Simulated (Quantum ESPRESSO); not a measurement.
# Band extrema and thermoelectric coefficients of ZnH2 (invented, CdI2 type), part 2 of 6

How do electrons and holes move in ZnH2 (invented, CdI2 type)? Find the band edges, their curvature and the transport coefficients against doping.

Quantum ESPRESSO 7.5; DFT PBEsol, scalar-relativistic, plane waves, GBRV ultrasoft pseudopotentials.

So far, gap on the ground-state mesh (eV): step 2 (a first look on a coarse mesh) 1.67.

### Step 3. Relaxing the structure

Gaps and masses hang on the geometry, which is therefore relaxed at this level first.

Input file relax.in:

```
 &control
    calculation='vc-relax',
    prefix='x',
    outdir='./tmp',
    pseudo_dir='./pseudo',
    tprnfor=.true.,
    tstress=.true.,
    forc_conv_thr=2.0d-05,
    etot_conv_thr=1.0d-07,
    nstep=40,
 /
 &system
    ibrav=0,
    nat=3,
    ntyp=2,
    ecutwfc=45.0,
    ecutrho=270.0,
    occupations='fixed',
    nbnd=13,
 /
 &electrons
    conv_thr=1.0d-11,
    mixing_beta=0.7,
    electron_maxstep=100,
 /
 &ions
 /
 &cell
    press_conv_thr=0.1,
 /
ATOMIC_SPECIES
 Zn     65.3800  Zn.upf
 H       1.0080  H.upf
CELL_PARAMETERS angstrom
     3.026417123    0.000000000    0.000000000
    -1.513208562    2.620954111    0.000000000
     0.000000000    0.000000000    5.371060000
ATOMIC_POSITIONS crystal
 Zn     0.000000000   0.000000000   0.000000000
 H      0.333333333   0.666666667   0.230035000
 H      0.666666667   0.333333333   0.769965000
K_POINTS automatic
 9 9 6 0 0 0
```

Command:

```bash
OMP_NUM_THREADS=1 mpirun -n 4 pw.x -nk 4 -in relax.in > relax.out
```

What it wrote:

```text
[banner, memory and clock lines left out]
Program PWSCF v.7.5

     Message from routine setup:
     using ibrav=0 with symmetry is DISCOURAGED, use correct ibrav instead

     G-vector sticks info

     bravais-lattice index     =            0
     lattice parameter (alat)  =       5.7191  a.u.
     unit-cell volume          =     287.5046 (a.u.)^3
     number of atoms/cell      =            3
     number of atomic types    =            2
     number of electrons       =        22.00
     number of Kohn-Sham states=           13
     kinetic-energy cutoff     =      45.0000  Ry
     charge density cutoff     =     270.0000  Ry
     scf convergence threshold =      1.0E-11
     mixing beta               =       0.7000
     number of iterations used =            8  plain     mixing
     energy convergence thresh.=      1.0E-07
     force convergence thresh. =      2.0E-05
     press convergence thresh. =      1.0E-01
     Exchange-correlation= SLA  PW   PSX  PSC
                           (   1   4  10   8   0   0   0)
     nstep                     =           40

     celldm(1)=   5.719100  celldm(2)=   0.000000  celldm(3)=   0.000000
     celldm(4)=   0.000000  celldm(5)=   0.000000  celldm(6)=   0.000000

     crystal axes: (cart. coord. in units of alat)
               a(1) = (   1.000000   0.000000   0.000000 )
               a(2) = (  -0.500000   0.866025   0.000000 )
               a(3) = (   0.000000   0.000000   1.774726 )

     reciprocal axes: (cart. coord. in units 2 pi/alat)
               b(1) = (  1.000000  0.577350 -0.000000 )
               b(2) = (  0.000000  1.154701  0.000000 )
               b(3) = (  0.000000 -0.000000  0.563467 )

     PseudoPot. # 1 for Zn read from file:
     ./pseudo/Zn.upf
     Pseudo is Ultrasoft, Zval = 20.0
     Using radial grid of  943 points,  6 beta functions with:
                l(1) =   0
                l(2) =   0
                l(3) =   1
                l(4) =   1
                l(5) =   2
                l(6) =   2
     Q(r) pseudized with  8 coefficients,  rinner =    1.100   1.100   1.100
                                                       1.100   1.100

     PseudoPot. # 2 for H  read from file:
     ./pseudo/H.upf
     Pseudo is Ultrasoft, Zval =  1.0
     Using radial grid of  615 points,  2 beta functions with:
                l(1) =   0
                l(2) =   0
     Q(r) pseudized with  8 coefficients,  rinner =    0.700

     atomic species   valence    mass     pseudopotential
     Zn               20.00    65.38000     Zn( 1.00)
     H                 1.00     1.00800     H ( 1.00)

     12 Sym. Ops., with inversion, found

   Cartesian axes

     site n.     atom                  positions (alat units)
         1        Zn     tau(   1) = (   0.0000000   0.0000000   0.0000000  )
         2        H      tau(   2) = (  -0.0000000   0.5773503   0.4082490  )
         3        H      tau(   3) = (   0.5000000   0.2886751   1.3664766  )

     number of k points=    62
                       cart. coord. in units 2pi/alat
        k(    1) = (   0.0000000   0.0000000   0.0000000), wk =   0.0041152
        k(    2) = (   0.0000000   0.0000000   0.0939112), wk =   0.0082305
        k(    3) = (   0.0000000   0.0000000   0.1878225), wk =   0.0082305
        k(    4) = (   0.0000000   0.0000000  -0.2817337), wk =   0.0041152
        k(    5) = (   0.0000000   0.1283001   0.0000000), wk =   0.0246914
        k(    6) = (   0.0000000   0.1283001   0.0939112), wk =   0.0246914
        k(    7) = (   0.0000000   0.1283001   0.1878225), wk =   0.0246914
        k(    8) = (   0.0000000   0.1283001  -0.2817337), wk =   0.0246914
        k(    9) = (   0.0000000   0.2566001   0.0000000), wk =   0.0246914
        k(   10) = (   0.0000000   0.2566001   0.0939112), wk =   0.0246914
        k(   11) = (   0.0000000   0.2566001   0.1878225), wk =   0.0246914
        k(   12) = (   0.0000000   0.2566001  -0.2817337), wk =   0.0246914
        k(   13) = (   0.0000000   0.3849002   0.0000000), wk =   0.0246914
        k(   14) = (   0.0000000   0.3849002   0.0939112), wk =   0.0246914
        k(   15) = (   0.0000000   0.3849002   0.1878225), wk =   0.0246914
        k(   16) = (   0.0000000   0.3849002  -0.2817337), wk =   0.0246914
[...]
Dense  grid:    21443 G-vectors     FFT dimensions: (  30,  30,  54)

     Smooth grid:    11695 G-vectors     FFT dimensions: (  25,  25,  45)

     Initial potential from superposition of free atoms

     starting charge      21.9998, renormalised to      22.0000
     Starting wfcs are   15 randomized atomic wfcs

     per-process dynamical memory:    25.8 Mb

     Self-consistent Calculation

     iteration #  1     ecut=    45.00 Ry     beta= 0.70
     Davidson diagonalization with overlap
     ethr =  1.00E-02,  avg # of iterations =  2.7

     Threshold (ethr) on eigenvalues was too large:
     Diagonalizing with lowered threshold

     Davidson diagonalization with overlap
     ethr =  5.63E-04,  avg # of iterations =  1.2

     total energy              =    -463.38113032 Ry
     estimated scf accuracy    <       0.12318541 Ry

     iteration #  2     ecut=    45.00 Ry     beta= 0.70
     Davidson diagonalization with overlap
     ethr =  5.60E-04,  avg # of iterations =  2.2

     total energy              =    -463.40229834 Ry
     estimated scf accuracy    <       0.09376186 Ry

     iteration #  3     ecut=    45.00 Ry     beta= 0.70
     Davidson diagonalization with overlap
     ethr =  4.26E-04,  avg # of iterations =  2.0

     total energy              =    -463.42422792 Ry
     estimated scf accuracy    <       0.00291799 Ry

     iteration #  4     ecut=    45.00 Ry     beta= 0.70
     Davidson diagonalization with overlap
     ethr =  1.33E-05,  avg # of iterations =  2.6

     total energy              =    -463.42481051 Ry
     estimated scf accuracy    <       0.00008289 Ry

     iteration #  5     ecut=    45.00 Ry     beta= 0.70
     Davidson diagonalization with overlap
     ethr =  3.77E-07,  avg # of iterations =  2.2

     total energy              =    -463.42482137 Ry
     estimated scf accuracy    <       0.00000188 Ry

     iteration #  6     ecut=    45.00 Ry     beta= 0.70
     Davidson diagonalization with overlap
     ethr =  8.54E-09,  avg # of iterations =  2.0

     total energy              =    -463.42482153 Ry
     estimated scf accuracy    <       0.00000005 Ry

     iteration #  7     ecut=    45.00 Ry     beta= 0.70
     Davidson diagonalization with overlap
     ethr =  2.25E-10,  avg # of iterations =  2.1

     total energy              =    -463.42482154 Ry
[...]
l(2) =   0
     Q(r) pseudized with  8 coefficients,  rinner =    0.700

     atomic species   valence    mass     pseudopotential
     Zn               20.00    65.38000     Zn( 1.00)
     H                 1.00     1.00800     H ( 1.00)

     12 Sym. Ops., with inversion, found

   Cartesian axes

     site n.     atom                  positions (alat units)
         1        Zn     tau(   1) = (  -0.0000000   0.0000000  -0.0000000  )
         2        H      tau(   2) = (  -0.0000000   0.5224857   0.3254410  )
         3        H      tau(   3) = (   0.4524859   0.2612429   1.0828918  )

     number of k points=    62
                       cart. coord. in units 2pi/alat
[...]
k(   55) = (   0.0000000   0.5670897  -0.1183432), wk =   0.0246914
        k(   56) = (   0.0000000   0.5670897  -0.2366865), wk =   0.0246914
        k(   57) = (  -0.1227785   0.3544311  -0.1183432), wk =   0.0493827
        k(   58) = (  -0.1227785   0.3544311  -0.2366865), wk =   0.0493827
        k(   59) = (  -0.1227785   0.4962035  -0.1183432), wk =   0.0493827
        k(   60) = (  -0.1227785   0.4962035  -0.2366865), wk =   0.0493827
        k(   61) = (  -0.2455571   0.5670897  -0.1183432), wk =   0.0493827
        k(   62) = (  -0.2455571   0.5670897  -0.2366865), wk =   0.0493827

     Dense  grid:    14053 G-vectors     FFT dimensions: (  27,  27,  45)

     Smooth grid:     7571 G-vectors     FFT dimensions: (  24,  24,  36)

     Initial potential from superposition of free atoms

     starting charge      21.9998, renormalised to      22.0000
     Starting wfcs are   15 randomized atomic wfcs

     per-process dynamical memory:    43.6 Mb

     Self-consistent Calculation

[...]
total energy              =    -463.48155342 Ry
[...]
iteration #  4     ecut=    45.00 Ry     beta= 0.70
     Davidson diagonalization with overlap
     ethr =  1.08E-05,  avg # of iterations =  2.2

     total energy              =    -463.48187510 Ry
     estimated scf accuracy    <       0.00004310 Ry

     iteration #  5     ecut=    45.00 Ry     beta= 0.70
     Davidson diagonalization with overlap
     ethr =  1.96E-07,  avg # of iterations =  2.1

     total energy              =    -463.48188939 Ry
     estimated scf accuracy    <       0.00000219 Ry

     iteration #  6     ecut=    45.00 Ry     beta= 0.70
     Davidson diagonalization with overlap
     ethr =  9.97E-09,  avg # of iterations =  2.0

     total energy              =    -463.48188968 Ry
     estimated scf accuracy    <          7.8E-09 Ry

     iteration #  7     ecut=    45.00 Ry     beta= 0.70
     Davidson diagonalization with overlap
     ethr =  3.53E-11,  avg # of iterations =  2.5

     total energy              =    -463.48188968 Ry
     estimated scf accuracy    <          2.4E-09 Ry

     iteration #  8     ecut=    45.00 Ry     beta= 0.70
     Davidson diagonalization with overlap
     ethr =  1.08E-11,  avg # of iterations =  2.0

     total energy              =    -463.48188969 Ry
     estimated scf accuracy    <          4.4E-10 Ry

     iteration #  9     ecut=    45.00 Ry     beta= 0.70
     Davidson diagonalization with overlap
     ethr =  2.01E-12,  avg # of iterations =  2.0

     total energy              =    -463.48188969 Ry
     estimated scf accuracy    <          1.6E-12 Ry

     iteration # 10     ecut=    45.00 Ry     beta= 0.70
     Davidson diagonalization with overlap
     ethr =  1.00E-13,  avg # of iterations =  2.0

     total energy              =    -463.48188969 Ry
     estimated scf accuracy    <          2.4E-12 Ry

     iteration # 11     ecut=    45.00 Ry     beta= 0.70
     Davidson diagonalization with overlap
     ethr =  1.00E-13,  avg # of iterations =  1.0

     End of self-consistent calculation

[...]
k =-0.0000-0.0000 0.1183 (   953 PWs)   bands (ev):

[...]
k =-0.0000-0.0000 0.2367 (   971 PWs)   bands (ev):

[...]
k = 0.1228 0.6380 0.1183 (   940 PWs)   bands (ev):

[...]
k = 0.1228 0.6380 0.2367 (   942 PWs)   bands (ev):

[...]
k = 0.2456 0.4253 0.1183 (   944 PWs)   bands (ev):

[...]
k = 0.2456 0.4253 0.2367 (   952 PWs)   bands (ev):

[...]
k = 0.2456 0.5671 0.1183 (   952 PWs)   bands (ev):

[...]
k = 0.2456 0.5671 0.2367 (   948 PWs)   bands (ev):

[...]
k = 0.3683 0.6380 0.1183 (   963 PWs)   bands (ev):

[...]
k = 0.3683 0.6380 0.2367 (   948 PWs)   bands (ev):

[...]
k = 0.0000 0.1418-0.1183 (   966 PWs)   bands (ev):

[...]
k = 0.0000 0.1418-0.2367 (   971 PWs)   bands (ev):

[...]
k = 0.0000 0.2835-0.1183 (   967 PWs)   bands (ev):

[...]
k = 0.0000 0.2835-0.2367 (   955 PWs)   bands (ev):

[...]
k = 0.0000 0.4253-0.1183 (   955 PWs)   bands (ev):

[...]
k = 0.0000 0.4253-0.2367 (   947 PWs)   bands (ev):

[...]
k = 0.0000 0.5671-0.1183 (   948 PWs)   bands (ev):

  -119.3537 -73.6904 -73.6826 -73.6758  -2.0222  -1.1378  -0.5012  -0.4498
    -0.1507   0.8019   4.9314   8.9757  11.3123

          k = 0.0000 0.5671-0.2367 (   940 PWs)   bands (ev):

  -119.3537 -73.6904 -73.6825 -73.6757  -2.0297  -1.1626  -0.5040  -0.4218
    -0.1506   1.0199   4.9902   8.2139  10.3285

          k =-0.1228 0.3544-0.1183 (   956 PWs)   bands (ev):

  -119.3543 -73.6833 -73.6830 -73.6748  -2.2167  -1.4025  -0.8576  -0.5749
    -0.4548  -0.2664   4.5709  11.4439  12.6938

          k =-0.1228 0.3544-0.2367 (   953 PWs)   bands (ev):

  -119.3543 -73.6833 -73.6830 -73.6748  -2.0537  -1.4452  -0.8727  -0.5289
    -0.4238  -0.2038   3.7146  11.6793  13.2686

          k =-0.1228 0.4962-0.1183 (   952 PWs)   bands (ev):

  -119.3538 -73.6883 -73.6827 -73.6767  -1.8706  -1.1218  -0.7588  -0.5218
    -0.4015   0.6092   5.4540   9.0717  11.9958

          k =-0.1228 0.4962-0.2367 (   947 PWs)   bands (ev):

  -119.3538 -73.6883 -73.6827 -73.6767  -1.8718  -1.1391  -0.7389  -0.5149
    -0.3624   0.7935   5.0560   8.7819  11.4665

          k =-0.2456 0.5671-0.1183 (   952 PWs)   bands (ev):

  -119.3535 -73.6881 -73.6824 -73.6808  -1.6617  -1.1212  -0.9198  -0.6009
    -0.4285   2.3564   5.2292   8.6938  11.1590

          k =-0.2456 0.5671-0.2367 (   948 PWs)   bands (ev):

  -119.3535 -73.6880 -73.6824 -73.6807  -1.6737  -1.1110  -0.9300  -0.6017
    -0.4028   2.5603   5.2457   8.6973  10.3725

     highest occupied, lowest unoccupied level (ev):     5.8026    7.5273

!    total energy              =    -463.48188969 Ry
     estimated scf accuracy    <          1.3E-14 Ry

     The total energy is the sum of the following terms:
     one-electron contribution =    -474.56568356 Ry
     hartree contribution      =     240.54691080 Ry
     xc contribution           =     -43.09780981 Ry
     ewald contribution        =    -186.36530711 Ry

     convergence has been achieved in  11 iterations

     Forces acting on atoms (cartesian axes, Ry/au):

     atom    1 type  1   force =     0.00000000    0.00000000    0.00000000
     atom    2 type  2   force =    -0.00000000   -0.00000000    0.00002057
     atom    3 type  2   force =     0.00000000    0.00000000   -0.00002057

     Total force =     0.000029     Total SCF correction =     0.000000

     Computing stress (Cartesian axis) and pressure

          total   stress  (Ry/bohr**3)                   (kbar)     P=       -3.56
  -0.00002523  -0.00000000   0.00000000           -3.71       -0.00        0.00
  -0.00000000  -0.00002523   0.00000000           -0.00       -3.71        0.00
   0.00000000   0.00000000  -0.00002218            0.00        0.00       -3.26

     XML data file, charge density, pseudopotentials, collected wavefunctions
```

Elapsed: 91 s, on 4 MPI ranks of Arm Neoverse V1, shared host; peak memory 0.08 GiB.

The steps of the relaxation (22 of 25):

```csv
step,energy less that of the first step (eV),largest force (eV/Å),volume (Å³)
1,0.0000,1.1946,42.60
2,-0.2686,1.0458,39.86
3,-0.5865,0.7450,35.98
4,-0.7796,0.0475,30.60
6,-0.7857,0.0912,31.13
7,-0.7877,0.0652,31.11
8,-0.7897,0.0233,31.03
9,-0.7907,0.0325,30.89
10,-0.7907,0.0369,30.86
11,-0.7908,0.0403,30.82
12,-0.7910,0.0437,30.77
14,-0.7917,0.0520,30.54
15,-0.7923,0.0581,30.34
16,-0.7931,0.0658,30.04
17,-0.7944,0.0763,29.58
18,-0.7959,0.0907,28.88
19,-0.7969,0.1055,27.82
20,-0.7976,0.0875,28.03
22,-0.7993,0.0033,27.85
23,-0.7994,0.0012,27.68
24,-0.7994,0.0001,27.69
25,-0.7765,0.0005,27.69
```

```csv
cell as run,before,after,change
a (Å),3.026,2.739,-9.5 %
b (Å),3.026,2.739,-9.5 %
c (Å),5.371,4.262,-20.6 %
volume (Å³/atom),14.20,9.23,-35.0 %
```

The relaxed structure:

```xyz
3
Lattice="2.7388 0.0000 0.0000 -1.3694 2.3719 0.0000 0.0000 0.0000 4.2622" Properties=species:S:1:pos:R:3 pbc="T T T"
Zn    0.0000    0.0000    0.0000
H     0.0000    1.5813    0.9849
H     1.3694    0.7906    3.2773
```

Numbers from this step:

| Quantity | Value |
| --- | --- |
| free energy | -6305.9924 eV |
| energy per atom | -2101.9975 eV |
| volume per atom | 9.229 Å³ |
| pressure | -0.3560 GPa |
| gap on the ground-state mesh | 1.725 eV |

The relaxation ends with a largest force of 5.3e-4 eV/Å.

(Part 2 of 6 ends here.)

[Launcher and loader lines and one remark on files are left out of these logs.]

[Logs are printed without paths, hosts, clocks, repeated set-up lines and the standing remarks that a program may print on its own settings, such as how far it seeks lower states.]

[Hosts, paths, dates, database ids (printed as entryN), source tags and the programs' standing remarks are cut or masked in the printed files.]
